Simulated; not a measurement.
# SnH2 (model cell, started as rutile), mode at q = (0, 0, -0.5) of 804.8i cm⁻¹, pattern of space group no. 63: energy from the parent against largest atomic shift, fitted and tested on a withheld row

System: SnH2 (model cell, started as rutile), mode at q = (0, 0, -0.5) of 804.8i cm⁻¹, pattern of space group no. 63, 4 Sn and 8 H in the cell. Cell as run: a = 4.858, b = 4.858, c = 7.284 Å, angles 90.0, 90.0, 90.0°, 12 atoms. From the study “What SnH2 (model cell, started as rutile) distorts into”.

Method: DFT PBE, scalar-relativistic, plane waves, PAW. Settings shared by all rows: cutoff 420 eV, Methfessel-Paxton occupations, smearing width 0.2 eV. Each path keeps the symmetry of its pattern, so a lower phase may lie along a pattern not tried. Spin-orbit coupling is left out, which can matter for the heavy elements here. The starting cell was built on a prototype and not taken from a measurement, so the phase need not exist.

The table, with one value held back:

```
largest atomic shift (Å)  energy from the parent (meV/atom)
                       0                               0.00
                    0.04                              -0.62
                    0.08                                  ?
                    0.14                              -7.82
                    0.22                             -17.34
                    0.32                             -28.63
                    0.45                             -35.89
                     0.6                             -22.01
```

Q: What energy from the parent should the row at largest atomic shift = 0.08 Å hold? Fit a suitable law to the other rows.

**Law.** Measured from the parent, where it is zero, the energy is expanded in even powers of the amplitude, as for a mode whose two signs are alike. In symbols, E = c2 u² + c4 u⁴ + c6 u⁶, with energy from the parent in meV/atom.

**Fit.** Least squares on 6 rows gives c2 = -418.761, c4 = 1455.41 and c6 = -1283.65.

```
largest atomic shift (Å)  computed      fit  computed − fit
                    0.04     -0.62   -0.666           0.046
                    0.14     -7.82   -7.658          -0.162
                    0.22    -17.34  -17.004          -0.336
                    0.32    -28.63  -28.998           0.368
                    0.45    -35.89  -35.777          -0.113
                     0.6    -22.01  -22.023           0.013
```

The quadratic term is negative, so the parent is unstable along this mode; the fit's minimum lies at u = 0.44 Å, 35.8 meV/atom down.

**Prediction.** At largest atomic shift = 0.08 Å the law predicts -2.621 meV/atom. The computed value is -2.55 meV/atom, 0.071 above the prediction. The row lies between fitted rows, so this is an interpolation. The miss is smaller than the rms residual of the fit, 0.220.

Measured cost of this study's runs, whether or not they are used above (PBE, SnH2, cutoff 420 eV), all on 8 threads of Arm Neoverse N1, shared host:

| run | atoms | k-mesh | q-mesh | runs | wall time |
| --- | --- | --- | --- | --- | --- |
| SCF | 6 | 4×4×6 | – | 1 | 1.2 s |
| cell relaxation | 6 | 6×6×10 | – | 1 | 26 s |
| cell relaxation | 6 | 8×8×10 | – | 1 | 14 s |
| cell relaxation | 6 | 8×8×12 | – | 1 | 21 s |
| DFPT phonons | 6 | 8×8×12 | – | 1 | 53 s |
| DFPT phonons | 6 | 8×8×12 | 2×2×4 | 1 | 8.1 min |
| SCF | 12 | 8×8×6 | – | 9 | 7 to 19 s each |

[Logs are printed without paths, hosts, clocks, repeated set-up lines and the standing remarks that a program may print on its own settings, such as how far it seeks lower states.]

[Hosts, paths, dates, database ids (printed as entryN), source tags and the programs' standing remarks are cut or masked in the printed files.]
